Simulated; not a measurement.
**BP (model cell, started as NiAs type): a soft mode frozen in**

Wanted: the energy along a soft mode of BP (model cell, started as NiAs type) and the structure at the end.

Method: DFT PBE, scalar-relativistic, plane waves, PAW; PAW set soft_1.

The structure was built from a prototype and need not be the compound's stable phase.

## (1) The structure

Symmetry: P6_3/mmc, No. 194, hexagonal system. Conventional cell: a = 3.066 Å, b = 3.066 Å, c = 5.077 Å, α = 90.00°, β = 90.00°, γ = 120.00°. Nearest to B lie 6 P at 2.18 Å. Nearest to P lie 6 B at 2.18 Å. Farther neighbours are not listed.

## (2) Phonons on a q mesh

The cell comes from relaxations at this level that are not shown. Stability and thermal properties need the whole zone. Linear response on a 3×3×2 q mesh gives force constants as far as a supercell of that size would.

File input.yaml:

```yaml
crystal:
  lattice:
    - [3.066222355, 0.0, 0.0]
    - [-1.5331111775, 2.6554264531, 0.0]
    - [0.0, 0.0, 5.077006975]
  atoms:
    - { symbol: B, position: [0.0, 0.0, 0.0] }
    - { symbol: B, position: [0.0, 0.0, 0.5] }
    - { symbol: P, position: [0.3333333333, 0.6666666667, 0.25] }
    - { symbol: P, position: [0.6666666667, 0.3333333333, 0.75] }
kpoints:
  mp_grid: { grid: [15, 15, 8] }
hamiltonian:
  xc: pbe
  pseudopotentials: { kind: paw, paw: { folder: soft_1 } }
scf:
  occupations: { method: methfessel_paxton, width: 0.2 }
output:
  eigenvalues: true
phonons:
  method: dfpt
  qmesh: [3, 3, 2]
  temperatures: { t_max: 1000, t_step: 50 }
  qpath:
    path:
      - [[0.0, 0.0, 0.0], [0.5, 0.0, 0.0], [0.33333333, 0.33333333, 0.0], [0.0, 0.0, 0.0], [0.0, 0.0, 0.5], [0.5, 0.0, 0.5], [0.33333333, 0.33333333, 0.5], [0.0, 0.0, 0.5]]
      - [[0.5, 0.0, 0.5], [0.5, 0.0, 0.0]]
      - [[0.33333333, 0.33333333, 0.5], [0.33333333, 0.33333333, 0.0]]
    npoints: 10
```

Command:

```console
> dft run input.yaml --threads 4 --pin off --max-ram 10240MiB --backend cpu --events-out ev --progress --plain --runs-dir out
```

Numbers of over 12 decimals in the logs are rounded to 6 here.

What it wrote:

```text
Warning: phonons: the dynamical matrix that this run interpolates holds no multipole term above the dipole-dipole one, and a site of this crystal is no centre of inversion, so its interpolated transverse optical and acoustic branches and sound speeds can stay off near Gamma, and the density of states and the thermodynamics with them. What a run solves at a wave vector of phonons.qpoints, Gamma apart, where the deck admits one, is free of this, and under fd what a larger phonons.supercell samples
Engine: dft, aarch64-unknown-linux-gnu
Pseudopotentials: kind: paw
Pseudopotential: B, paw, valence charge 3, recommended cutoff 420 eV (normal), soft_1/B.paw
Pseudopotential: P, paw, valence charge 5, recommended cutoff 420 eV (normal), soft_1/P.paw
Functional definition: PBE
  parameter kappa = 0.804
  parameter beta = 0.066725
  exchange = pbe_x(kappa = kappa, mu = beta*pi^2/3)
  correlation = pbe_c(beta = beta)
Crystal: 4 atoms, lattice volume = 41.338 Å³
Basis set: ecut = 420 eV, 785 PW (Γ), exchange–correlation on 48×48×72 points (8 copies of the dense FFT grid, shifted against one another)
Bands: 12, of which v1, the nominal top of the filled ones, is band 8 counted from 1 (7 counted from 0)
Symmetry: 24 space group operations
k-points: 135 of 1800
Non-local potential: B, projectors of the file, l = 0: 2, l = 1: 2, l = 2: 1
Non-local potential: P, projectors of the file, l = 0: 2, l = 1: 2, l = 2: 1
PAW form: soft (Blöchl's): semilocal exchange-correlation on the pseudo side does not see the compensation charge
PAW one-centre angular grid: B, 110 points (default); XC on 64 Gauss nodes
PAW one-centre angular grid: P, 110 points (default); XC on 64 Gauss nodes
Initial density: superposition of atomic densities (chi_scale 0.1, normalization cell, long waves kept (reshape's long-wave potential 0.00 eV rms))
Initial wavefunctions: pseudopotential atomic-orbital guess
Functional: x = pbe(κ = 0.804, μ = 0.219515), c = pbe(β = 0.066725)
SCF iter   1: F=—  HF=-1820.539962 eV  |F-HF|=—  |Δ(HF+E_count)|=         —  Δρ=5.23e-2  dr2=1.42e0  ethr=3.10e-3  ⟨swp⟩=5.3  Hψ=10267  notcnv=0
preconditioner: auto → none  [metal: Δε(μ)=0.004 eV  Ē_g=9.649 eV  σ=0.200 eV  W_gap=0.02  n_scr=2 (ndim 8)  ℏωp=23.1 eV  f_vac=0.000  D(μ)=1.11/eV (n_scr^D=2)  sad-step TF]
SCF iter   2: F=—  HF=-1820.275125 eV  |F-HF|=—  |Δ(HF+E_count)|=   2.65e-1  S|Δr|=    0.00e0  Δρ=3.09e-2  dr2=5.01e-1  ethr=3.10e-3  ⟨swp⟩=1.6  Hψ=2838  notcnv=0  defer=3
SCF iter   3: F=—  HF=-1820.133739 eV  |F-HF|=—  |Δ(HF+E_count)|=   1.41e-1  S|Δr|=    0.00e0  Δρ=1.60e-3  dr2=8.88e-4  ethr=3.10e-3  ⟨swp⟩=2.6  Hψ=3077  notcnv=0  defer=3
SCF iter   4: F=—  HF=-1820.134248 eV  |F-HF|=—  |Δ(HF+E_count)|=   5.09e-4  S|Δr|=    0.00e0  Δρ=2.98e-4  dr2=2.24e-5  ethr=5.55e-6  ⟨swp⟩=2.6  Hψ=2824  notcnv=0  defer=3
SCF iter   5: F=—  HF=-1820.134252 eV  |F-HF|=—  |Δ(HF+E_count)|=   4.24e-6  S|Δr|=    0.00e0  Δρ=3.57e-5  dr2=4.65e-7  ethr=1.40e-7  ⟨swp⟩=2.3  Hψ=2639  notcnv=0  defer=3
SCF iter   6: F=—  HF=-1820.134251 eV  |F-HF|=—  |Δ(HF+E_count)|=   9.22e-7  S|Δr|=    0.00e0  Δρ=4.40e-6  dr2=4.24e-9  ethr=2.91e-9  ⟨swp⟩=2.3  Hψ=2703  notcnv=0  defer=11
SCF iter   7: F=—  HF=-1820.134251 eV  |F-HF|=—  |Δ(HF+E_count)|=   4.19e-9  S|Δr|=    0.00e0  Δρ=3.90e-7  dr2=3.15e-11  ethr=2.65e-11  ⟨swp⟩=2.2  Hψ=2656  notcnv=0  defer=11
SCF iter   8: F=-1820.134251 eV  HF=-1820.134251 eV  |F-HF|=1.36e-12  |Δ(HF+E_count)|=  3.75e-11  S|Δr|=    0.00e0  Δρ=2.47e-8  dr2=8.78e-14  ethr=1.00e-12  ⟨swp⟩=5.8  Hψ=7135  notcnv=0
SCF 1 converged in 8 iterations: F = -1820.134251 eV  dr2 = 8.78e-14
  greatest PAW one-centre occupation: 0.793 electrons in one spin orbital (limit 2), on the P atom at site 3 (counted from 0), in its partial waves of l = 0
Initial density: read from a saved state, or passed on in memory by an earlier SCF of this step, an earlier step, the calling program or the single point that the run made first
iter 1 solved again at ethr=2.06e-7 eV; its pass at ethr=3.10e-3 eV (dr2=3.29e-5 eV) is discarded
SCF iter   1: F=—  HF=-1820.134251 eV  |F-HF|=—  |Δ(HF+E_count)|=         —  Δρ=2.55e-7  dr2=3.47e-11  ethr=2.06e-7  ⟨swp⟩=3.1  Hψ=15591  notcnv=0
eigensolver tolerance schedule: the retry pair's looser diagonalisation over-reported the residual by 947954.20 of it (diagonalisation noise at an unbounded share of the residual, at the tolerance the schedule requests for it); recorded, not acted on — ethr = c·dr2/N_el stays at c = 1.0e-1
preconditioner: auto → none  [metal: Δε(μ)=0.020 eV  Ē_g=9.701 eV  σ=0.200 eV  W_gap=0.08  n_scr=2 (ndim 8)  ℏωp=23.1 eV  f_vac=0.000  D(μ)=1.36/eV (n_scr^D=8)]
SCF iter   2: F=—  HF=-1820.134251 eV  |F-HF|=—  |Δ(HF+E_count)|=   4.74e-7  S|Δr|=    0.00e0  Δρ=1.93e-7  dr2=2.15e-11  ethr=1.00e-12  ⟨swp⟩=3.3  Hψ=3855  notcnv=0
SCF iter   3: F=-1820.134251 eV  HF=-1820.134251 eV  |F-HF|=4.09e-12  |Δ(HF+E_count)|=  4.77e-12  S|Δr|=    0.00e0  Δρ=1.05e-7  dr2=6.21e-12  ethr=1.00e-12  ⟨swp⟩=1.5  Hψ=4880  notcnv=0
SCF 2 converged in 3 iterations: F = -1820.134251 eV  dr2 = 6.21e-12
phonons: the bands overlap, so this run is a metal and interpolates without the dipole-dipole term. If the crystal is really an insulator or semiconductor, its LO-TO splitting is missing
NSCF: frozen V_eff on 135 k-points
WARN: eigensolver did not converge in 2 slots of this pass, the one above among them; of largest residual over every band (k=41): 1 band(s) unlocked (lowest unlocked band 11, counted from 0; max residual 9.48e-6 eV among the unlocked bands, 9.48e-6 eV over every band); of lowest unlocked band (k=41): band 11
NSCF: frozen V_eff on 488 k-points
DFPT response loops at q = (0, 0, 0) (fractional): preconditioner auto → Kerker (q_TF=auto, 2.329 Å⁻¹) (partly filled bands, converged f_vac=0.000); β = 1.00, the filter's whole step (`scf.mixing.beta` (0.50) is not read by the response loops under this deck's `scf.mixing.preconditioner`; to damp them name `kerker` or `kerker_dos`, under which they read `scf.mixing.beta`, and type it under 1.00, their step now; both keys bind the ground state too); Broyden in place of MSR1
NSCF: frozen V_eff on 976 k-points
DFPT response loops at q = (0, 0, -0.5) (fractional): mixed as the last ones told, above
NSCF: frozen V_eff on 1920 k-points
DFPT response loops at q = (0, 0.333333, 0) (fractional): mixed as the last ones told, above
NSCF: frozen V_eff on 1920 k-points
DFPT response loops at q = (0, 0.333333, -0.5) (fractional): mixed as the last ones told, above
NSCF: frozen V_eff on 1830 k-points
DFPT response loops at q = (0.333333, 0.333333, 0) (fractional): mixed as the last ones told, above
NSCF: frozen V_eff on 1830 k-points
DFPT response loops at q = (0.333333, 0.333333, -0.5) (fractional): mixed as the last ones told, above
SCF converged after 8 iterations
Stability not checked: this state was not tested for a lower state beside it, because cold or Methfessel-Paxton smearing, or corrected tetrahedra, fill the levels in a way that the test cannot read (fill_not_monotonic; see scf.lower_state_search)
Free energy (F): -1820.134251 eV
Harris-Foulkes:  -1820.134251 eV  (|F-HF|=1.36e-12)
Internal energy: -1820.132741 eV  (E = F + TS)
E sigma→0 (E₀):  -1820.133874 eV
Entropy (-TS):   -0.001509 eV (-0.377 meV/atom)
Fermi energy:    11.615618 eV
--- Per-component energies (eV) ---
  E_band       = 77.498325
  E_kinetic    = 233.191629
  E_local      = -41.921975  (includes V_loc(G=0)·N_el)
  E_nonlocal   = 81.957051
  E_hartree    = 12.135540
  E_xc         = -211.802403
  E_vxc        = -200.093993  (∫ρ·V_xc dr)
  E_paw        = -1271.942175  (= ΣΔE_a)
  E_vpaw       = -19.905474  (= ΣTr[D̂ρ^β])
  E_aug_tail   = 0.000007  (compensation charges beyond the density's cutoff)
  E_ewald      = -621.750415
  E_smearing   = -0.001509  (= −TS)
  E_closure    = -0.000000  (closes the sum)
  Σ components = -1820.134251   (vs F -1820.134251, Δ=0.00e0)
--- Band table (eV; the first three rows and the last of 135) ---
  k-point 0: bands = [... 4 lower, 10.4686, 11.7867, 12.7186, 12.7186, 14.4829, 14.4829, 16.0859, 16.1855]
  k-point 1: bands = [... 4 lower, 10.5350, 11.1251, 12.6245, 12.6245, 14.4786, 14.4786, 16.1061, 16.2326]
  k-point 2: bands = [... 4 lower, 10.7309, 10.7309, 12.3377, 12.3377, 14.5569, 14.5569, 16.1589, 16.2836]
  k-point 134: bands = [... 4 lower, 3.8438, 3.8438, 11.5991, 11.5991, 11.8920, 11.8920, 13.9488, 13.9488]
--- Phonons (Γ-DFPT): 4 representative perturbations + reference (Σ response iterations 12) ---
  ASR residual: 9.439e-6 → 0.000e0 eV/Å²; symmetrization residual: 1.253e-7 eV/Å²
  ASR residual per site (eV/Å²): 9.44e-6 9.44e-6 5.14e-6 5.14e-6
  Γ frequencies (cm⁻¹): -440.99 -322.85 -322.85 0.00 0.00 0.00 187.12 187.12 271.01 271.01 277.85 391.89
--- Phonons (arbitrary-q DFPT): 6 irreducible q on the 3×3×2 mesh ---
  q = [0.0000, 0.0000, 0.0000] (star 1, of the zone-centre solve; hermiticity 2.16e-8, symmetrization 5.05e-15): -440.99 -322.85 -322.85 -0.00 -0.00 0.00 187.12 187.12 271.01 271.01 277.85 391.89
  q = [0.0000, 0.0000, -0.5000] (star 1, 4 solved perturbations in 1135 linear systems a pass and spin channel, the states on 488 of 1800 k-point pairs; hermiticity 5.67e-8, symmetrization 2.01e-11): -220.21 -220.21 -129.00 -129.00 -129.00 -129.00 260.44 260.44 260.44 260.44 285.40 285.40
  q = [0.0000, 0.3333, 0.0000] (star 6, 6 solved perturbations in 4680 linear systems a pass and spin channel, the states on 960 of 1800 k-point pairs; hermiticity 5.04e-8, symmetrization 8.25e-12): -377.98 -61.41 82.16 131.81 193.50 194.09 256.71 294.61 328.39 340.41 381.44 453.53
  q = [0.0000, 0.3333, -0.5000] (star 6, 6 solved perturbations in 4680 linear systems a pass and spin channel, the states on 960 of 1800 k-point pairs; hermiticity 6.23e-8, symmetrization 1.15e-11): -197.69 -197.69 78.50 78.50 172.58 172.58 261.31 261.31 313.27 313.27 372.72 372.72
  q = [0.3333, 0.3333, 0.0000] (star 2, 4 solved perturbations in 2068 linear systems a pass and spin channel, the states on 915 of 1800 k-point pairs; hermiticity 3.58e-8, symmetrization 1.60e-8): -398.97 121.33 121.33 151.43 274.57 274.57 317.54 352.46 352.46 364.80 364.80 365.09
  q = [0.3333, 0.3333, -0.5000] (star 2, 4 solved perturbations in 2068 linear systems a pass and spin channel, the states on 915 of 1800 k-point pairs; hermiticity 5.86e-8, symmetrization 3.23e-8): -168.93 -168.93 88.71 88.71 303.53 303.53 327.42 327.42 342.30 342.30 418.33 418.33
  sum rule: each row above includes the acoustic sum rule's correction from the zone centre's row sums; it moved no ω² by more than (0.49 cm⁻¹)²
  mesh force constants: q→R imaginary residual 0.00e0; ASR residual 9.439e-6 → 0.000e0 eV/Å²; symmetrization residual 3.553e-15 eV/Å²
  interpolated dispersion: 93 rows × 12 modes
  density of states and harmonic sums: on the 24×24×12 q-mesh, interpolated from the force constants of a 3×3×2 supercell (no non-analytic term)
  largest difference from the sums on the solved wave vectors: F 1.17e-1 eV, S 1.65e-4 and C_V 4.85e-5 eV/K
  zero-point energy: 0.159282 eV/cell   skipped modes (ω ≤ 0): 805, of them read as no rigid motion or as one in doubt: 802 (1.771e0 modes/cell left out, lowest -440.99 cm⁻¹)   left out of the sums: 1.48e-1 of the cell's modes: C_V's classical limit lies that fraction below 3 k_B per atom; for a crystal, a wire or a layer, F and S can be off by more, and a phonons.interpolated_qmesh denser along its periods is the remedy for the sampling
```

Run time: 2.8 min. Hardware: 4 threads of Arm Neoverse V1, shared host; peak memory 1.3 GiB.

This step gave:

| Item | Value |
| --- | --- |
| volume per atom | 10.33 Å³ |
| gap on the k-mesh | 0 eV |
| sum-rule residual before enforcement | 9.44e-6 eV/Å² |
| lowest frequency on the path | -441.0 cm⁻¹ |
| point group | 6/mmm |
| highest frequency on the path or at a solved wavevector | 489.3 cm⁻¹ |
| highest optical mode at the zone centre (no LO-TO term) | 391.9 cm⁻¹ |
| lowest optical zone-centre mode | -441.0 cm⁻¹ |
| lowest mode on the q mesh (acoustic modes at Γ apart) | -441.0 cm⁻¹ |

Frequencies (cm⁻¹) solved at each irreducible wavevector; negative means imaginary. Frequencies by wavevector, by row:

```csv
q in reciprocal lattice units,star,mode 1,mode 2,mode 3,mode 4,mode 10,mode 11,mode 12
0 0 0,1,-441,-322.9,-322.9,0,271,277.9,391.9
0 0 -0.5,1,-220.2,-220.2,-129,-129,260.4,285.4,285.4
0 0.3333 0,6,-378,-61.4,82.2,131.8,340.4,381.4,453.5
0 0.3333 -0.5,6,-197.7,-197.7,78.5,78.5,313.3,372.7,372.7
0.3333 0.3333 0,2,-399,121.3,121.3,151.4,364.8,364.8,365.1
0.3333 0.3333 -0.5,2,-168.9,-168.9,88.7,88.7,342.3,418.3,418.3
```

Interpolated from a 3×3×2 q mesh. The phonon branches at the labelled points (cm⁻¹):

```csv
point,branch 1,branch 2,branch 3,branch 4,branch 9,branch 10,branch 11,branch 12
Γ,-441,-323,-323,0,271,271,278,392
halfway,-397,-189,90,119,322,324,364,409
M,-363,74,141,163,352,375,421,489
halfway,-382,56,148,182,349,367,403,450
K,-399,121,121,151,352,365,365,365
halfway,-391,-96,96,132,312,318,372,421
Γ,-441,-323,-323,0,271,271,278,392
halfway,-387,-264,-264,23,215,277,277,365
A,-220,-220,-129,-129,260,260,285,285
halfway,-203,-203,107,107,257,257,351,351
L,-188,-188,73,73,355,355,407,407
halfway,-178,-178,82,82,346,346,412,412
H,-169,-169,89,89,342,342,418,418
halfway,-199,-199,91,91,276,276,358,358
A,-220,-220,-129,-129,260,260,285,285
jump to L,-188,-188,73,73,355,355,407,407
halfway,-323,38,163,169,353,364,408,455
M,-363,74,141,163,352,375,421,489
jump to H,-169,-169,89,89,342,342,418,418
halfway,-338,103,103,122,339,343,398,398
K,-399,121,121,151,352,365,365,365
```

Symmetry leaves 6 wavevectors to solve. The lowest mode among them, the acoustic zeros apart, lies at Γ and is imaginary, 441.0i cm⁻¹, so the energy falls along it.

## (3) The mode frozen in, largest atomic shift 0 Å

The mode followed lies at q = (0.333, 0.333, 0) with frequency 399.0i cm⁻¹, one of the unstable modes though not the softest. At small amplitude the distorted cell has space group no. 185 by a symmetry search on the positions. The undistorted cell that holds it gives the zero of energy on the same k mesh.

System of this step: BP (model cell, started as NiAs type). The structure is hexagonal, space group P6_3/mmc (No. 194). The conventional cell has a = 3.066 Å, b = 3.066 Å, c = 5.077 Å, α = 90.00°, β = 90.00°, γ = 120.00°. Nearest to B lie 6 P at 2.18 Å. Nearest to P lie 6 B at 2.18 Å. Farther neighbours are not listed.

File input.yaml:

```yaml
crystal:
  lattice:
    - [0.0, 0.0, 5.077006975]
    - [4.5993335325, 2.6554264531, 0.0]
    - [1.0e-10, 5.3108529062, 0.0]
  atoms:
    - { symbol: B, position: [0.0, 0.6666666667, 0.6666666667] }
    - { symbol: B, position: [0.0, 0.0, 0.0] }
    - { symbol: B, position: [0.0, 0.3333333333, 0.3333333333] }
    - { symbol: B, position: [0.5, 0.6666666667, 0.6666666667] }
    - { symbol: B, position: [0.5, 0.0, 0.0] }
    - { symbol: B, position: [0.5, 0.3333333333, 0.3333333333] }
    - { symbol: P, position: [0.25, 1.0, 0.3333333333] }
    - { symbol: P, position: [0.25, 0.3333333333, 0.6666666667] }
    - { symbol: P, position: [0.25, 0.6666666667, 0.0] }
    - { symbol: P, position: [0.75, 0.3333333333, 1.0] }
    - { symbol: P, position: [0.75, 0.6666666667, 0.3333333333] }
    - { symbol: P, position: [0.75, 0.0, 0.6666666667] }
kpoints:
  mp_grid: { grid: [8, 9, 9] }
hamiltonian:
  xc: pbe
  pseudopotentials: { kind: paw, paw: { folder: soft_1 } }
scf:
  occupations: { method: methfessel_paxton, width: 0.2 }
output:
  forces: true
  stress: true
  eigenvalues: true
```

What it wrote:

```text
[...]
Crystal: 12 atoms, lattice volume = 124.013 Å³
Basis set: ecut = 420 eV, 2387 PW (Γ), exchange–correlation on 72×72×72 points (8 copies of the dense FFT grid, shifted against one another)
Bands: 36, of which v1, the nominal top of the filled ones, is band 24 counted from 1 (23 counted from 0)
Symmetry: 72 space group operations
[...]
k-points: 60 of 648
[...]
k-point 0: bands = [... 20 lower, 7.2592, 10.4663, 10.4663, 11.7852, 12.7196, 12.7196, 14.4782, 14.4782, ... 8 higher]
  k-point 1: bands = [... 20 lower, 8.0650, 9.8478, 10.1146, 11.8150, 12.3945, 12.8970, 14.1362, 14.3321, ... 8 higher]
  k-point 2: bands = [... 20 lower, 9.1380, 9.3405, 9.3781, 11.8525, 11.8657, 12.8733, 13.3017, 13.9405, ... 8 higher]
  k-point 59: bands = [... 20 lower, 9.0872, 9.0872, 9.0872, 9.0872, 12.5287, 12.5287, 12.5287, 12.5287, ... 8 higher]
[key lines of the parts left out:]
SCF converged after 7 iterations
Free energy (F): -5460.415228 eV
Fermi energy:    11.561763 eV
P = ⅓ Tr σ = -0.0644 GPa (-0.644 kbar)
```

Wall time 3.8 s (4 threads); peak memory 0.5 GiB.

Numbers from this step:

```yaml
pressure: -0.06442 GPa
energy_from_the_undistorted_cell: 0 meV/atom
```

The run ends at a pressure of -0.06 GPa.

## (4) The mode frozen in, largest atomic shift 0.6 Å

The atoms are moved along the unstable eigenvector, the largest shift by 0.6 Å, with the cell fixed.

File input.yaml:

```yaml
crystal:
  lattice:
    - [0.0, 0.0, 5.077006975]
    - [4.5993335325, 2.6554264531, 0.0]
    - [1.0e-10, 5.3108529062, 0.0]
  atoms:
    - { symbol: B, position: [0.0590942196, 0.6666668679, 0.6666664654] }
    - { symbol: B, position: [0.0590942196, 2.012e-07, -2.012e-07] }
    - { symbol: B, position: [-0.1181798652, 0.3333329309, 0.3333337358] }
    - { symbol: B, position: [0.5590942196, 0.6666664654, 0.6666668679] }
    - { symbol: B, position: [0.5590942196, -2.012e-07, 2.012e-07] }
    - { symbol: B, position: [0.3818201348, 0.3333337358, 0.3333329309] }
    - { symbol: P, position: [0.2499998832, 1.0, 0.3333333333] }
    - { symbol: P, position: [0.2499998832, 0.3333333333, 0.6666666667] }
    - { symbol: P, position: [0.2500002336, 0.6666666667, 0.0] }
    - { symbol: P, position: [0.7499998832, 0.3333333333, 1.0] }
    - { symbol: P, position: [0.7499998832, 0.6666666667, 0.3333333333] }
    - { symbol: P, position: [0.7500002336, 0.0, 0.6666666667] }
kpoints:
  mp_grid: { grid: [8, 9, 9] }
hamiltonian:
  xc: pbe
  pseudopotentials: { kind: paw, paw: { folder: soft_1 } }
scf:
  occupations: { method: methfessel_paxton, width: 0.2 }
output:
  forces: true
  stress: true
  eigenvalues: true
```

What it wrote:

```text
[...]
k-point 0: bands = [... 20 lower, 7.6666, 9.8734, 9.8734, 12.3337, 12.3337, 12.6791, 15.1349, 15.9648, ... 8 higher]
  k-point 1: bands = [... 20 lower, 8.6035, 9.3586, 9.6199, 12.0108, 12.4193, 12.6919, 15.1585, 15.5497, ... 8 higher]
  k-point 2: bands = [... 20 lower, 8.7761, 9.1753, 9.9563, 11.5497, 12.2904, 12.6771, 14.6521, 15.0451, ... 8 higher]
  k-point 59: bands = [... 20 lower, 9.0798, 9.0798, 9.0798, 9.0798, 12.5815, 12.5815, 12.7047, 12.7047, ... 8 higher]
[key lines of the parts left out:]
SCF converged after 7 iterations
Free energy (F): -5462.319645 eV
Fermi energy:    11.724205 eV
P = ⅓ Tr σ = 7.9454 GPa (79.454 kbar)
```

It took 6.6 s on 4 threads; peak memory 0.5 GiB.

This step gave:

```yaml
pressure: 7.945 GPa
energy_from_the_undistorted_cell: -158.5 meV/atom
```

The energy, extrapolated to zero smearing, is -158.54 meV/atom against the undistorted cell.

The run ends at a pressure of 7.95 GPa, with forces up to 1.2 eV/Å.

(Part 1 of 3 ends here.)

[Logs are printed without paths, hosts, clocks, repeated set-up lines and the standing remarks that a program may print on its own settings, such as how far it seeks lower states.]

[Hosts, paths, dates, database ids (printed as entryN), source tags and the programs' standing remarks are cut or masked in the printed files.]
